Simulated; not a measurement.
# Simulated STM of Pb(311)

Aim: Tersoff-Hamann images and vacuum spectra of Pb(311).

Main program and level: unnamed code; plane-wave DFT, r2SCAN, built-in PAW, in the first sound run; inputs show where later runs differ.

## 1. The starting structure

The cell holds 7 atoms: 7 Pb. Its edges and angles: a = 3.500 Å, b = 6.062 Å, c = 25.955 Å, α = 90.0°, β = 90.0°, γ = 106.8°. Vacuum lies along c.

## 2. Relaxation

The structure is relaxed first, because levels and dipoles at a surface follow the positions of the outer atoms.

File input.yaml:

```yaml
crystal:
  lattice:
    - [3.50017857, 0.0, 0.0]
    - [-1.75008928, 5.8043895, 0.0]
    - [0.0, 0.0, 25.954886934]
  atoms:
    - { symbol: Pb, position: [0.81818182, 0.63636364, 0.327491313] }
    - { symbol: Pb, position: [0.09090909, 0.18181818, 0.3849942086] }
    - { symbol: Pb, position: [0.36363636, 0.72727273, 0.4424971043] }
    - { symbol: Pb, position: [0.63636364, 0.27272727, 0.5] }
    - { symbol: Pb, position: [0.90909091, 0.81818182, 0.5575028957] }
    - { symbol: Pb, position: [0.18181818, 0.36363636, 0.6150057914] }
    - { symbol: Pb, position: [0.45454545, 0.90909091, 0.672508687] }
kpoints:
  mp_grid: { grid: [8, 5, 1] }
hamiltonian:
  xc: r2scan
scf:
  occupations: { method: fermi_dirac, width: 0.1 }
  convergence: { dr2_threshold: 1.0e-08 }
efield:
  axis: 3
  dipole_correction: true
  ramp_position: 0.97
  ramp_width: 0.06
relax:
  f_tol: 0.015
  max_steps: 90
  constraints: [{ sites: [0, 1] }]
output:
  write_potential: true
  write_density: true
  volumetric_format: npy
```

Launch:

```
$ dft run input.yaml --threads 4 --pin off --max-ram 6144MiB --backend cpu --events-out ev --progress --plain --runs-dir out
```

Numbers of over 12 decimals in the logs are rounded to 6 here.

What it wrote:

```text
Warning: crystal.symmetry: narrowed to the stabiliser of the k-point mesh — unitary ops 2 → 1; excluded 1 operation that carries a point of the 8×5×1 mesh (shift [0, 0, 0]) off the mesh (the run samples exactly the mesh kpoints.mp_grid names, as under crystal.symmetry.detect: false, and its converged state has the mesh's symmetry, not the crystal's; ε∞, the Born charges and the force constants of a linear response (`dielectric:` by the response, `phonons.method: dfpt`) are averaged over those of the crystal's operations that the state keeps within a tolerance, where `mesh_tensors`, `unaveraged_element` or `gamma_mean_max_change_ev_ang2` stands beside them; [rest of the remark cut]
Engine: dft, aarch64-unknown-linux-gnu
Pseudopotentials: kind: paw
Pseudopotential: Pb, paw, valence charge 14, recommended cutoff 500 eV (meta_gga), Pb.paw
Functional definition: r2SCAN
  parameter k0 = 0.174
  parameter k1 = 0.065
  parameter a1 = 4.9479
  exchange = r2scan_x(k0 = k0, k1 = k1, a1 = a1)
  correlation = r2scan_c
Crystal: 7 atoms, lattice volume = 527.310 Å³
Basis set: ecut = 500 eV, 13389 PW (Γ), exchange–correlation on 108×180×768 points (64 copies of the dense FFT grid, shifted against one another)
Bands: 59, of which v1, the nominal top of the filled ones, is band 49 counted from 1 (48 counted from 0)
Symmetry: 1 space group operations
k-points: 21 of 40 (time reversal used)
Non-local potential: Pb, projectors of the file, l = 0: 2, l = 1: 2, l = 2: 2, l = 3: 2
PAW form: soft (Blöchl's): semilocal exchange-correlation on the pseudo side does not see the compensation charge
PAW frozen core: Pb, regenerated for the run's functional (the file was generated under x = pbe(κ = 0.804, μ = 0.219515), c = pbe(β = 0.066725))
PAW one-centre angular grid: Pb, 590 points (default); XC on 160 Gauss nodes
Initial density: superposition of atomic densities (neutral atoms: chi_scale 0, normalization atom), corrected by the library's trained network
Initial wavefunctions: pseudopotential atomic-orbital guess
Functional: x = r2scan, c = r2scan; τ floored in thin density (d = 2e-4 eV/Å³)
SCF iter   1: F=—  HF=-83445.070250 eV  |F-HF|=—  |Δ(HF+E_count)|=         —  Δρ=4.39e-3  dr2=1.05e-1  dr2_τ=5.63e-3  ethr=1.77e-3  p=-0.000 e·Å  D=-1.57e-10 V/Å  ΔV_dip=0.00 eV  dr2_dipole=9.67e-10  V_vac-E_F(+/−)=3.67/3.67 eV  ⟨swp⟩=10.1  Hψ=5375  notcnv=0
efield: sawtooth ramp at fractional position 0.9700 (set: `efield.ramp_position`, or a place that a band, a saddle search or an elastic batch's reference lends), width 0.0600; the density the first Hamiltonian is built on has a dipole p = -0.000 e·Å; the dipole correction subtracts the counter field D = -1.57e-10 V/Å, which shifts the + side's vacuum level by +0.00 eV against the − side's; the planar-averaged density in the ramp window peaks in size at 1.2e-5 e/Å³
preconditioner: auto → LDOS  [metal: Δε(μ)=0.038 eV  Ē_g=16.381 eV  σ=0.100 eV  W_gap=0.09  n_scr=74 (ndim 8)  ℏωp=16.0 eV  f_vac=0.536  D(μ)=3.39/eV (n_scr^D=8)  β→1.0]
SCF iter   2: F=—  HF=-83445.083196 eV  |F-HF|=—  |Δ(HF+E_count)|=   1.29e-2  Δρ=2.68e-3  dr2=3.17e-2  dr2_τ=7.46e-4  ethr=1.07e-4  p=0.000 e·Å  D=1.65e-6 V/Å  ΔV_dip=-0.00 eV  dr2_dipole=1.33e-8  V_vac-E_F(+/−)=3.78/3.78 eV  ⟨swp⟩=2.4  Hψ=2675  notcnv=0  defer=12
SCF iter   3: F=—  HF=-83445.070730 eV  |F-HF|=—  |Δ(HF+E_count)|=   1.25e-2  Δρ=3.65e-4  dr2=1.70e-3  dr2_τ=2.82e-5  ethr=3.24e-5  p=-0.000 e·Å  D=-2.03e-6 V/Å  ΔV_dip=0.00 eV  dr2_dipole=2.05e-10  V_vac-E_F(+/−)=3.79/3.79 eV  ⟨swp⟩=2.0  Hψ=2344  notcnv=0  defer=12
SCF iter   4: F=—  HF=-83445.071437 eV  |F-HF|=—  |Δ(HF+E_count)|=   7.07e-4  Δρ=1.16e-4  dr2=1.56e-4  dr2_τ=5.30e-6  ethr=1.74e-6  p=0.000 e·Å  D=3.30e-7 V/Å  ΔV_dip=-0.00 eV  dr2_dipole=9.08e-10  V_vac-E_F(+/−)=3.82/3.82 eV  ⟨swp⟩=3.0  Hψ=2634  notcnv=0  defer=12
SCF iter   5: F=—  HF=-83445.071439 eV  |F-HF|=—  |Δ(HF+E_count)|=   1.39e-6  Δρ=3.99e-5  dr2=1.27e-5  dr2_τ=5.64e-7  ethr=1.59e-7  p=-0.000 e·Å  D=-1.10e-10 V/Å  ΔV_dip=0.00 eV  dr2_dipole=3.15e-10  V_vac-E_F(+/−)=3.82/3.82 eV  ⟨swp⟩=2.0  Hψ=2175  notcnv=0  defer=12
SCF iter   6: F=—  HF=-83445.071442 eV  |F-HF|=—  |Δ(HF+E_count)|=   3.68e-6  Δρ=1.21e-5  dr2=1.07e-6  dr2_τ=3.72e-8  ethr=1.30e-8  p=0.000 e·Å  D=6.31e-8 V/Å  ΔV_dip=-0.00 eV  dr2_dipole=5.08e-11  V_vac-E_F(+/−)=3.82/3.82 eV  ⟨swp⟩=2.0  Hψ=2154  notcnv=0  defer=12
SCF iter   7: F=—  HF=-83445.071380 eV  |F-HF|=—  |Δ(HF+E_count)|=   6.23e-5  Δρ=4.43e-6  dr2=1.79e-7  dr2_τ=6.74e-9  ethr=1.09e-9  p=0.000 e·Å  D=2.22e-8 V/Å  ΔV_dip=-0.00 eV  dr2_dipole=3.28e-12  V_vac-E_F(+/−)=3.82/3.82 eV  ⟨swp⟩=2.0  Hψ=2204  notcnv=0  defer=12
SCF iter   8: F=-83445.071380 eV  HF=-83445.071380 eV  |F-HF|=8.18e-9  |Δ(HF+E_count)|=   1.05e-7  Δρ=9.62e-7  dr2=6.49e-9  dr2_τ=2.67e-10  ethr=1.02e-11  p=-0.000 e·Å  D=-1.39e-9 V/Å  ΔV_dip=0.00 eV  dr2_dipole=9.85e-13  V_vac-E_F(+/−)=3.82/3.82 eV  ⟨swp⟩=9.1  Hψ=10436  notcnv=0
SCF 1 converged in 8 iterations: F = -83445.071380 eV  dr2 = 6.49e-9
  greatest PAW one-centre occupation: 0.977 electrons in one spin orbital (limit 2), on the Pb atom at site 3 (counted from 0), in its partial waves of l = 2
relax step   1: F+E_penalty+E_count = -83445.07138017 eV  Δ(F+E_penalty+E_count) = +0.000e0 eV  max|allowed force component| = 5.048e-1 eV/Å  Δτ_max = 0.0000 Å  (8 SCF iters, accepted)
Initial density: handed on by an earlier stage of this run
Initial wavefunctions: those handed on with the density
iter 1 solved again at ethr=1.94e-4 eV; its pass at ethr=3.10e-3 eV (dr2=1.90e-1 eV) is discarded
SCF iter   1: F=—  HF=-83443.873240 eV  |F-HF|=—  |Δ(HF+E_count)|=         —  Δρ=3.02e-3  dr2=1.92e-1  dr2_τ=2.00e0  ethr=1.94e-4  p=0.000 e·Å  D=1.54e-9 V/Å  ΔV_dip=-0.00 eV  dr2_dipole=8.24e-2  V_vac-E_F(+/−)=3.79/3.79 eV  ⟨swp⟩=1.1  Hψ=4967  notcnv=0  defer=9
efield: sawtooth ramp at fractional position 0.9700 (set: `efield.ramp_position`, or a place that a band, a saddle search or an elastic batch's reference lends), width 0.0600; the density the first Hamiltonian is built on has a dipole p = 0.000 e·Å; the dipole correction subtracts the counter field D = 1.54e-9 V/Å, which shifts the + side's vacuum level by -0.00 eV against the − side's; the planar-averaged density in the ramp window peaks in size at 8.2e-8 e/Å³
preconditioner: auto → LDOS  [metal: Δε(μ)=0.055 eV  Ē_g=16.362 eV  σ=0.100 eV  W_gap=0.14  n_scr=74 (ndim 8)  ℏωp=16.0 eV  f_vac=0.541  D(μ)=3.21/eV (n_scr^D=8)  β→1.0]
[...]
SCF iter   2: F=—  HF=-83445.202261 eV  |F-HF|=—  |Δ(HF+E_count)|=   3.77e-2  Δρ=4.86e-4  dr2=2.31e-3  dr2_τ=3.11e-5  ethr=9.43e-7  p=-0.003 e·Å  D=-1.09e-3 V/Å  ΔV_dip=0.03 eV  dr2_dipole=1.94e-4  V_vac-E_F(+/−)=3.95/3.92 eV  ⟨swp⟩=3.0  Hψ=2782  notcnv=0  defer=12
SCF iter   3: F=—  HF=-83445.201685 eV  |F-HF|=—  |Δ(HF+E_count)|=   5.75e-4  Δρ=1.72e-4  dr2=3.48e-4  dr2_τ=9.91e-7  ethr=9.43e-7  p=-0.004 e·Å  D=-1.27e-3 V/Å  ΔV_dip=0.03 eV  dr2_dipole=6.76e-5  V_vac-E_F(+/−)=3.95/3.92 eV  ⟨swp⟩=2.0  Hψ=2259  notcnv=0  defer=12
SCF iter   4: F=—  HF=-83445.201673 eV  |F-HF|=—  |Δ(HF+E_count)|=   1.26e-5  Δρ=9.79e-5  dr2=1.03e-4  dr2_τ=4.14e-7  ethr=3.55e-7  p=-0.004 e·Å  D=-1.35e-3 V/Å  ΔV_dip=0.03 eV  dr2_dipole=1.15e-5  V_vac-E_F(+/−)=3.95/3.92 eV  ⟨swp⟩=1.0  Hψ=1227  notcnv=0  defer=12
SCF iter   5: F=—  HF=-83445.201665 eV  |F-HF|=—  |Δ(HF+E_count)|=   8.17e-6  Δρ=2.67e-5  dr2=6.42e-6  dr2_τ=7.17e-8  ethr=1.05e-7  p=-0.004 e·Å  D=-1.41e-3 V/Å  ΔV_dip=0.04 eV  dr2_dipole=3.11e-7  V_vac-E_F(+/−)=3.95/3.92 eV  ⟨swp⟩=2.0  Hψ=2262  notcnv=0  defer=12
SCF iter   6: F=—  HF=-83445.201600 eV  |F-HF|=—  |Δ(HF+E_count)|=   6.52e-5  Δρ=8.47e-6  dr2=5.24e-7  dr2_τ=5.94e-9  ethr=6.55e-9  p=-0.004 e·Å  D=-1.39e-3 V/Å  ΔV_dip=0.04 eV  dr2_dipole=1.36e-8  V_vac-E_F(+/−)=3.95/3.92 eV  ⟨swp⟩=2.0  Hψ=2270  notcnv=0  defer=12
SCF iter   7: F=—  HF=-83445.201599 eV  |F-HF|=—  |Δ(HF+E_count)|=   9.27e-8  Δρ=4.79e-6  dr2=2.29e-7  dr2_τ=6.78e-10  ethr=5.35e-10  p=-0.004 e·Å  D=-1.39e-3 V/Å  ΔV_dip=0.04 eV  dr2_dipole=2.41e-8  V_vac-E_F(+/−)=3.95/3.92 eV  ⟨swp⟩=2.0  Hψ=2295  notcnv=0  defer=12
SCF iter   8: F=—  HF=-83445.201599 eV  |F-HF|=—  |Δ(HF+E_count)|=   1.37e-8  Δρ=1.60e-6  dr2=2.29e-8  dr2_τ=9.57e-11  ethr=2.33e-10  p=-0.004 e·Å  D=-1.39e-3 V/Å  ΔV_dip=0.04 eV  dr2_dipole=1.90e-9  V_vac-E_F(+/−)=3.95/3.92 eV  ⟨swp⟩=2.7  Hψ=2312  notcnv=0  defer=12
SCF iter   9: F=-83445.201599 eV  HF=-83445.201599 eV  |F-HF|=2.04e-10  |Δ(HF+E_count)|=   2.75e-9  Δρ=1.54e-7  dr2=3.25e-10  dr2_τ=7.42e-12  ethr=1.02e-11  p=-0.004 e·Å  D=-1.39e-3 V/Å  ΔV_dip=0.04 eV  dr2_dipole=6.34e-11  V_vac-E_F(+/−)=3.95/3.92 eV  ⟨swp⟩=9.3  Hψ=8811  notcnv=0
SCF 5 converged in 9 iterations: F = -83445.201599 eV  dr2 = 3.25e-10
relax step   5: F+E_penalty+E_count = -83445.20159944 eV  Δ(F+E_penalty+E_count) = -1.986e-4 eV  max|allowed force component| = 2.876e-3 eV/Å  Δτ_max = 0.0238 Å  (9 SCF iters, accepted)
NSCF: frozen V_eff on 21 k-points
the band table was solved once a step of the walk had ended and its energy, with any forces and stress, was formed, with the checks that follow a solve (5733 applications of the Hamiltonian). They found nothing against the state; the energy, forces and stress were not computed again (output.eigenvalues in the input reference)
iter 1 solved again at ethr=1.00e-12 eV; its pass at ethr=3.10e-3 eV (dr2=3.23e-10 eV) is discarded
SCF iter   1: F=—  HF=-83445.201599 eV  |F-HF|=—  |Δ(HF+E_count)|=         —  Δρ=1.54e-7  dr2=3.25e-10  dr2_τ=7.42e-12  ethr=1.00e-12  p=-0.004 e·Å  D=-1.39e-3 V/Å  ΔV_dip=0.04 eV  dr2_dipole=6.34e-11  V_vac-E_F(+/−)=3.95/3.92 eV  ⟨swp⟩=2.1  Hψ=5878  notcnv=0
efield: sawtooth ramp at fractional position 0.9700 (kept from the solve that this one continues, or follows in the run), width 0.0600; the density the first Hamiltonian is built on has a dipole p = -0.004 e·Å; the dipole correction subtracts the counter field D = -1.39e-3 V/Å, which shifts the + side's vacuum level by +0.04 eV against the − side's; the planar-averaged density in the ramp window peaks in size at 7.6e-8 e/Å³
preconditioner: auto → LDOS  [metal: Δε(μ)=0.110 eV  Ē_g=16.348 eV  σ=0.100 eV  W_gap=0.27  n_scr=74 (ndim 8)  ℏωp=16.0 eV  f_vac=0.542  D(μ)=3.02/eV (n_scr^D=8)  β→1.0]
SCF iter   2: F=-83445.201599 eV  HF=-83445.201599 eV  |F-HF|=1.31e-10  |Δ(HF+E_count)|=  1.31e-10  Δρ=1.05e-7  dr2=1.17e-10  dr2_τ=4.17e-12  ethr=1.00e-12  p=-0.004 e·Å  D=-1.39e-3 V/Å  ΔV_dip=0.04 eV  dr2_dipole=7.25e-12  V_vac-E_F(+/−)=3.95/3.92 eV  ⟨swp⟩=8.2  Hψ=7138  notcnv=0
SCF 6 converged in 2 iterations: F = -83445.201599 eV  dr2 = 1.17e-10
NSCF: frozen V_eff on 21 k-points
the band table was solved once a step of the walk had ended and its energy, with any forces and stress, was formed, with the checks that follow a solve (5165 applications of the Hamiltonian). They found nothing against the state; the energy, forces and stress were not computed again (output.eigenvalues in the input reference)
WARN: The output density's exchange-correlation potential varies sharply where the density is thin. Do not read a vacuum level from v_tot or v_xc, or from such a field of the output density. On a cell that repeats whose density bears no net charge and no dipole along the vacuum's axis use v_es (v_loc + v_h of the components); under efield.dipole_correction with no amplitude use v_es + v_field, which holds any externa [...]
SCF converged after 2 iterations
Free energy (F): -83445.201599 eV
Harris-Foulkes:  -83445.201599 eV  (|F-HF|=1.31e-10)
Internal energy: -83445.100240 eV  (E = F + TS)
E sigma→0 (E₀):  -83445.150920 eV
Entropy (-TS):   -0.101360 eV (-14.480 meV/atom)
Fermi energy:    2.026515 eV
Dipole field:    D = -0.001390 V/Å  (p = -0.004050 e·Å, saw-weighted, corrected)
Work function:   Φ+ = 3.9514 eV   Φ− = 3.9153 eV
Levels:          The Fermi level and band energies are counted from a zero that moves with the ramp; work functions are not
--- Per-component energies (eV) ---
  E_band       = -1179.374196
  E_kinetic    = 2016.680385
  E_local      = -74087.698025  (includes V_loc(G=0)·N_el)
  E_nonlocal   = 2452.420133
  E_hartree    = 35891.532571
  E_xc         = -1453.156304
  E_vxc        = -1012.165972  (∫ρ·V_xc dr)
  E_paw        = -73038.095750  (= ΣΔE_a)
  E_vpaw       = -2407.657504  (= ΣTr[D̂ρ^β])
  E_aug_tail   = 0.000134  (compensation charges beyond the density's cutoff)
  E_vtau       = 75.985986  (kinetic-family band-sum trace: ∫τ·v_τ [+ j·A + Jᵃ·Aᵃ] dr)
  E_efield     = 0.000003  (sawtooth field / dipole correction)
  E_vefield    = -0.005403  (∫n·V_field dr)
  E_ewald      = 24766.458097
  E_core_change = 6.758517  (= ΣΔE_core)
  E_smearing   = -0.101360  (= −TS)
  E_closure    = 0.000000  (closes the sum)
  Σ components = -83445.201599   (vs F -83445.201599, Δ=0.00e0)
--- Forces (eV/Å), atoms counted from 1 ---
  atom   1  Pb    -0.01132188    -0.05285278     0.24541332
  atom   2  Pb     0.01135106     0.05816047    -0.24426294
  atom   3  Pb     0.00029565    -0.00114450     0.00015419
  atom   4  Pb    -0.00084202    -0.00016450    -0.00049015
  atom   5  Pb     0.00030927    -0.00009016     0.00209850
  atom   6  Pb     0.00001535    -0.00288256    -0.00146786
  atom   7  Pb     0.00019285    -0.00102697    -0.00144653
  max |Σ_I F_I| component: 1.49e-6 eV/Å
--- Band table (eV; the first three rows and the last of 21) ---
  k-point 0: bands = [... 45 lower, 0.2498, 0.7317, 1.4284, 2.5873, 2.9108, 4.1221, 5.0003, 5.4333, ... 6 higher]
  k-point 1: bands = [... 45 lower, 0.0311, 1.1192, 1.7402, 2.5909, 3.7586, 4.0020, 5.0641, 5.1086, ... 6 higher]
  k-point 2: bands = [... 45 lower, 0.9641, 1.4715, 2.4480, 3.4462, 3.9692, 4.5003, 4.6236, 4.7280, ... 6 higher]
  k-point 20: bands = [... 45 lower, -0.4257, -0.1212, 0.0111, 0.5425, 1.7382, 2.5811, 2.8890, 3.2406, ... 6 higher]
--- Relaxed structure (5 steps of the walk, 5 accepted, 0 SCFs on fresh bases) ---
  F+E_penalty+E_count = -83445.20159944 eV   max|allowed force component| = 2.876e-3 eV/Å
  atoms:
    - { symbol: Pb, position: [0.81818182, 0.63636364, 0.327491313] }
    - { symbol: Pb, position: [0.09090909, 0.181818, 0.384994] }
    - { symbol: Pb, position: [0.353497, 0.712943, 0.435531] }
    - { symbol: Pb, position: [0.620464, 0.250722, 0.500854] }
    - { symbol: Pb, position: [0.892483, 0.790398, 0.557319] }
    - { symbol: Pb, position: [0.149652, 0.318509, 0.619015] }
    - { symbol: Pb, position: [0.428231, 0.864643, 0.664085] }
```

Wall time 3.5 min (4 threads of Arm Neoverse V2, shared host); peak memory 2.3 GiB.

Step by step:

```csv
step,energy less that of the first step (eV),largest force component (eV/Å)
1,0.0000,0.5048
2,-0.1146,0.1729
3,-0.1287,0.0668
4,-0.1300,0.0112
5,-0.1302,0.0029
```

The atoms that moved most (Å):

```csv
atom,dx,dy,dz,length
Pb7,-0.014,-0.258,-0.219,0.338
Pb6,-0.034,-0.262,0.104,0.284
Pb3,-0.010,-0.083,-0.181,0.199
Pb5,-0.010,-0.161,-0.005,0.162
Pb4,-0.017,-0.128,0.022,0.131
```

Final coordinates:

```cif
data_structure
_symmetry_space_group_name_H-M 'P 1'
_symmetry_Int_Tables_number 1
_cell_length_a 3.5002
_cell_length_b 6.0625
_cell_length_c 25.9549
_cell_angle_alpha 90.000
_cell_angle_beta 90.000
_cell_angle_gamma 106.779
_cell_volume 527.31
loop_
_atom_site_label
_atom_site_type_symbol
_atom_site_fract_x
_atom_site_fract_y
_atom_site_fract_z
_atom_site_occupancy
Pb1 Pb 0.81818 0.63636 0.32749 1
Pb2 Pb 0.09091 0.18182 0.38499 1
Pb3 Pb 0.35350 0.71294 0.43553 1
Pb4 Pb 0.62046 0.25072 0.50085 1
Pb5 Pb 0.89248 0.79040 0.55732 1
Pb6 Pb 0.14965 0.31851 0.61902 1
Pb7 Pb 0.42823 0.86464 0.66409 1
```

This step gave:

```yaml
energy_at_zero_smearing: -83445.1509 eV
work_function_upper_face: 3.951 eV
work_function_lower_face: 3.915 eV
dipole_along_the_normal: -0.004050 e·Å
step_between_the_vacuum_levels: 0.03607 eV
```

The relaxation took 5 steps and lowered the energy by 0.13 eV; the largest force on the free atoms ends at 0.0029 eV/Å.

The work function of the upper face is 3.95 eV.

(Continued in part 2 of 3.)

[Logs are printed without paths, hosts, clocks, repeated set-up lines and the standing remarks that a program may print on its own settings, such as how far it seeks lower states.]

[Hosts, paths, dates, database ids (printed as entryN), source tags and the programs' standing remarks are cut or masked in the printed files.]
